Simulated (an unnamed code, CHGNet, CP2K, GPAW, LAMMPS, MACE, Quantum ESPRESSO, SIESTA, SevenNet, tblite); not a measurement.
# Water on Al(100) at 300 K (96 atoms) in SIESTA, part 2 of 2

Wanted: SIESTA inputs and outputs for water on Al(100) at 300 K (96 atoms), checked against a plane-wave reference.

Program: SIESTA 5.4.2; the method stands at each step. Banners, paths, timers and routine set-up lines are dropped from the logs unmarked, and long logs keep their key lines alone; longer cuts are marked. The potentials were converted by us to PSML.

So far. Step 3 (PBE, SZ, shift 0.01 Ry, mesh 500 Ry): Against the first run (30 %), the force difference from the reference is 414 %, with 264 basis functions against 928: the smaller basis costs accuracy. Step 4 (PBE, DZP, shift 0.04 Ry, mesh 500 Ry): Against the first run (30 %), the force difference from the reference is 36 %.

## Step 5: OptB88-vdW, PBE potentials, DZP, shift 0.01 Ry, mesh 500 Ry

Method: Kohn-Sham DFT, optB88-vdW, PseudoDojo 0.4.1 norm-conserving pseudopotentials (converted to PSML), numerical atomic orbitals (DZP), diagonalisation.

The input, input.fdf:

```
SystemLabel cell
NumberOfAtoms 96
NumberOfSpecies 3
%block ChemicalSpeciesLabel
  1 13 Al
  2 8 O
  3 1 H
%endblock ChemicalSpeciesLabel
LatticeConstant 1.0 Ang
%block LatticeVectors
  8.59135 0.00000 0.00000
  0.00000 8.59135 0.00000
  0.00000 0.00000 16.80510
%endblock LatticeVectors
PAO.BasisSize DZP
PAO.EnergyShift 0.01 Ry
XC.Functional VDW
XC.Authors KBM
MeshCutoff 500 Ry
%block kgrid_Monkhorst_Pack
  1 0 0 0.0
  0 1 0 0.0
  0 0 1 0.0
%endblock kgrid_Monkhorst_Pack
SolutionMethod diagon
OccupationFunction FD
ElectronicTemperature 580 K
SCF.Mixer.Method Pulay
SCF.Mixer.Weight 0.05
SCF.Mixer.History 8
SCF.Mix Hamiltonian
MaxSCFIterations 300
SCF.DM.Tolerance 1e-04
SCF.H.Tolerance 1.0e-3 eV
WriteForces T
Write.HirshfeldPop T
Write.VoronoiPop T
Write.DM F
Write.H F
XML.Write F
AtomicCoordinatesFormat Fractional
%block AtomicCoordinatesAndAtomicSpecies
[... 96 atom lines left out: the same atoms as in the first run ...]
%endblock AtomicCoordinatesAndAtomicSpecies
```

The run is started by

```console
$ OMP_NUM_THREADS=1 mpirun -np 4 siesta < input.fdf > output.txt
```

The program printed:

```text
Version         : 5.4.2
reinit: System Name:
reinit: System Label: cell
initatom: Reading input for the pseudopotentials and atomic orbitals ----------
Species number:   1 Atomic number:   13 Label: Al
Species number:   2 Atomic number:    8 Label: O
Species number:   3 Atomic number:    1 Label: H
Ground state valence configuration (from tables):   3s02  3p01  3d00  4f00
Ground state valence configuration (from tables):   2s02  2p04  3d00  4f00
Ground state valence configuration (from tables):   1s01  2p00  3d00  4f00
---- Processing specs for species: Al
[... lines left out ...]
        iscf     Eharris(eV)        E_KS(eV)     FreeEng(eV)     dDmax    Ef(eV) dHmax(eV)
[... lines left out ...]
SCF Convergence by DM+H criterion
[... lines left out ...]
SCF cycle converged after 20 iterations
[... lines left out ...]
   Max    1.473240
[... lines left out ...]
   Max    1.473240    constrained
Stress tensor Voigt[x,y,z,yz,xz,xy] (kbar):       -7.34       -7.31       -4.12       -4.60       -1.25       -2.91
[... lines left out ...]
siesta: FreeEng =    -11940.097317
[... lines left out ...]
siesta:         Fermi =      -4.010371
[... lines left out ...]
siesta:    -0.001816   -0.004561   -0.002870
siesta:    -0.000783   -0.002870   -0.002570
siesta: Cell volume =       1240.406191 Ang**3
siesta: Pressure (static):
siesta:                Solid            Molecule  Units
siesta:           0.00004252          0.00032900  Ry/Bohr**3
siesta:           0.00390422          0.03020719  eV/Ang**3
siesta:           6.25525028         48.39724749  kBar
    Orbital volume contribution        =          57.287715 eV
    (Free)E + p_basis*V_orbitals       =      -11882.809601 eV
    (Free)Eharris+ p_basis*V_orbitals  =      -11882.809680 eV
Hirshfeld Atomic Populations:
Atom #   charge [q] valence [e]  Species
     1    -0.001780    3.001780  Al
     2    -0.006343    3.006343  Al
     3     0.012393    2.987607  Al
[...]
37    -0.181022    6.181022  O
    38     0.076575    0.923425  H
    39     0.097894    0.902106  H
    40    -0.166049    6.166049  O
    41     0.068351    0.931649  H
[...]
43    -0.184120    6.184120  O
[...]
--------------------
 Total    -0.000006
Voronoi Atomic Populations:
Atom #   charge [q] valence [e]  Species
[...]
35     0.007677    2.992323  Al
    36     0.014913    2.985087  Al
[...]
91    -0.164560    6.164560  O
[...]
94    -0.194149    6.194149  O
    95     0.069711    0.930289  H
    96     0.083500    0.916500  H
--------------------
 Total    -0.000006
```

Numbers from this run, and their distance from the reference:

* r.m.s. force component: 0.434 eV/Å
* r.m.s. difference of force components: 204.2 meV/Å
* longest difference of force vectors: 538.6 meV/Å
* force difference over r.m.s. force: 38.25 %
* slope of forces against the reference's: 0.7572
* correlation of force components: 0.9316
* pressure: 0.6255 GPa
* pressure difference: 1.085 GPa

Against the first run (30 %), the force difference from the reference is 38 %; the model has changed, so this is no error of the program alone.

The run ends at a pressure of 0.63 GPa, with forces up to 1.6 eV/Å.

## Step 6: PBE, DZP, shift 0.01 Ry, mesh 150 Ry

Method: Kohn-Sham DFT, PBE, PseudoDojo 0.4.1 norm-conserving pseudopotentials (converted to PSML), numerical atomic orbitals (DZP), diagonalisation.

Edit input.fdf of step 5 so:

```diff
@@ -16,5 +16,5 @@
 PAO.EnergyShift 0.01 Ry
-XC.Functional VDW
-XC.Authors KBM
-MeshCutoff 500 Ry
+XC.Functional GGA
+XC.Authors PBE
+MeshCutoff 150 Ry
 %block kgrid_Monkhorst_Pack
```

The run is started by

```console
$ OMP_NUM_THREADS=1 siesta < input.fdf > output.txt
```

The program printed:

```text
Version         : 5.4.2
reinit: System Name:
reinit: System Label: cell
initatom: Reading input for the pseudopotentials and atomic orbitals ----------
Species number:   1 Atomic number:   13 Label: Al
Species number:   2 Atomic number:    8 Label: O
Species number:   3 Atomic number:    1 Label: H
Ground state valence configuration (from tables):   3s02  3p01  3d00  4f00
Ground state valence configuration (from tables):   2s02  2p04  3d00  4f00
Ground state valence configuration (from tables):   1s01  2p00  3d00  4f00
---- Processing specs for species: Al
GGA--PBE XC_GGA_X_PBE--XC_GGA_C_PBE pb
---- Processing specs for species: O
GGA--PBE XC_GGA_X_PBE--XC_GGA_C_PBE pb
---- Processing specs for species: H
GGA--PBE XC_GGA_X_PBE--XC_GGA_C_PBE pb
[... lines left out ...]
Total number of electrons:   268.000000
[... lines left out ...]
stepf: Fermi-Dirac step function
        iscf     Eharris(eV)        E_KS(eV)     FreeEng(eV)     dDmax    Ef(eV) dHmax(eV)
[... lines left out ...]
SCF Convergence by DM+H criterion
[... lines left out ...]
SCF cycle converged after 20 iterations
[... lines left out ...]
   Max    1.531402
[... lines left out ...]
   Max    1.531402    constrained
Stress tensor Voigt[x,y,z,yz,xz,xy] (kbar):        4.58        4.59       11.70       -4.56       -1.08       -3.01
[... lines left out ...]
siesta: Etot    =    -11880.517231
siesta: FreeEng =    -11880.939841
siesta: Final energy (eV):
siesta:  Band Struct. =   -3241.118395
siesta:       Kinetic =    7462.569967
siesta:       Hartree =    5901.787858
siesta:         Exch. =   -3373.685156
siesta:         Corr. =    -323.922353
siesta:   Exch.-corr. =   -3697.607508
siesta:  Ion-electron =  -18434.880265
siesta:       Ion-ion =   -3112.387283
siesta:         Total =  -11880.517231
siesta:         Fermi =      -3.981895
siesta: Stress tensor (static) (eV/Ang**3):
siesta:     0.002856   -0.001880   -0.000674
siesta:    -0.001880    0.002868   -0.002848
siesta:    -0.000674   -0.002847    0.007304
siesta: Cell volume =       1240.406191 Ang**3
siesta: Pressure (static):
siesta:                Solid            Molecule  Units
siesta:          -0.00004730          0.00026346  Ry/Bohr**3
siesta:          -0.00434255          0.02418970  eV/Ang**3
siesta:          -6.95753883         38.75616848  kBar
    Orbital volume contribution        =          56.707900 eV
    (Free)E + p_basis*V_orbitals       =      -11824.231941 eV
    (Free)Eharris+ p_basis*V_orbitals  =      -11824.231869 eV
Hirshfeld Atomic Populations:
Atom #   charge [q] valence [e]  Species
     1     0.000747    2.999253  Al
     2    -0.004955    3.004955  Al
     3     0.014506    2.985494  Al
[...]
37    -0.181300    6.181300  O
    38     0.075292    0.924708  H
    39     0.097729    0.902271  H
    40    -0.165866    6.165866  O
    41     0.066110    0.933890  H
[...]
43    -0.184212    6.184212  O
[...]
--------------------
 Total    -0.000034
Voronoi Atomic Populations:
Atom #   charge [q] valence [e]  Species
[...]
35     0.005756    2.994244  Al
    36     0.025746    2.974254  Al
[...]
91    -0.161926    6.161926  O
[...]
94    -0.190573    6.190573  O
    95     0.065881    0.934119  H
    96     0.079759    0.920241  H
--------------------
 Total    -0.000033
```

Numbers from this run, and their distance from the reference:

```
r.m.s. force component                          : 0.4649 eV/Å
r.m.s. difference of force components           : 164.4 meV/Å
longest difference of force vectors             : 523.3 meV/Å
force difference over r.m.s. force              : 30.79 %
slope of forces against the reference's         : 0.8316
correlation of force components                 : 0.9552
pressure                                        : -0.6958 GPa
pressure difference                             : -0.2368 GPa
energy less the same-level run's                : 1.44 meV/atom
r.m.s. force difference from the same-level run : 23.44 meV/Å
```

This is a coarse setting, run to see what it loses.

Against the first run (30 %), the force difference from the reference is 31 %: the change moves forces by 23 meV/Å r.m.s., so most of the difference comes from elsewhere.

## Step 7: The ladder

Differences are against the plane-wave reference, forces as r.m.s. over components; share is that over the reference's r.m.s. force, slope the least-squares factor from reference forces to these. Total energies of different programs have different zeros and aren't compared.

```csv
run,"Δ force, r.m.s. (meV/Å)",share (%),slope,Δ pressure (GPa)
reference,-,-,-,-
"SIESTA PBE, DZP, shift 0.01 Ry, mesh 500 Ry",161,30.1,0.836,-0.230
"SIESTA PBE, SZ, shift 0.01 Ry, mesh 500 Ry (coarse)",2210,414,-1.460,11.3
"SIESTA PBE, DZP, shift 0.04 Ry, mesh 500 Ry (coarse)",191,35.8,0.930,-2.97
"SIESTA optB88-vdW, PBE potentials, DZP, shift 0.01 Ry, mesh 500 Ry",204,38.2,0.757,1.08
"SIESTA PBE, DZP, shift 0.01 Ry, mesh 150 Ry (coarse)",164,30.8,0.832,-0.237
```

Rows marked coarse were listed beforehand as settings not expected to be converged; some can still land near the reference.

Within one program, basis, potentials and functional, energies share a zero. Each run against its twin at the usual cutoff or grid and solver:

| run | twin | Δ energy (meV/atom) | Δ force, r.m.s. (meV/Å) |
| --- | --- | --- | --- |
| SIESTA PBE, DZP, shift 0.01 Ry, mesh 150 Ry | DZP, shift 0.01 Ry, mesh 500 Ry | 1.44 | 23.4 |

## Step 8: Outcome

```json
{
 "nearest in forces": "SIESTA PBE, DZP, shift 0.01 Ry, mesh 500 Ry, 30 %"
}
```

**Reading.** The PBE run in local orbitals, coarse settings apart, differs by 30 % (SIESTA PBE, DZP, shift 0.01 Ry, mesh 500 Ry); basis, grid and potentials can all enter. Rows with another functional or a dispersion term differ by 38 % (SIESTA optB88-vdW, PBE potentials, DZP, shift 0.01 Ry, mesh 500 Ry), which mixes the change of model with differences of basis and potentials, some of them made for another functional. Runs with settings chosen to be coarse differ by 31 % (SIESTA PBE, DZP, shift 0.01 Ry, mesh 150 Ry) to 414 % (SIESTA PBE, SZ, shift 0.01 Ry, mesh 500 Ry), their programs' other errors included. In pressure, SIESTA PBE, SZ, shift 0.01 Ry, mesh 500 Ry misses by +11.3 GPa, at the same functional. With short bonds to hydrogen, sets of potentials differ among themselves by several per cent in forces even at converged cutoffs, so the reference isn't exact here either. The reference's pressure holds the uncorrected Pulay stress of its 60 Ry basis, so small pressure differences, and their order, may be the reference's own error. The network of contacts between molecules at the start is that of the classical potential that made the cell, and needn't be the one that DFT or experiment would give. The reference's PBE has no dispersion term, which matters for the binding between molecules or layers. The electronic-structure runs sample only Γ, in a cell whose shortest periodic width is 9 Å, which is coarse for a cell with partly filled levels.

[Also dropped from logs without a mark: logging warnings of Python, and SIESTA's first energy breakdown and zero terms.]

[Logs are printed without paths, hosts, clocks, repeated set-up lines and the standing remarks that a program may print on its own settings, such as how far it seeks lower states.]

[Hosts, paths, dates, database ids (printed as entryN), source tags and the programs' standing remarks are cut or masked in the printed files.]

[This study's Quantum ESPRESSO runs used version 7.5.]
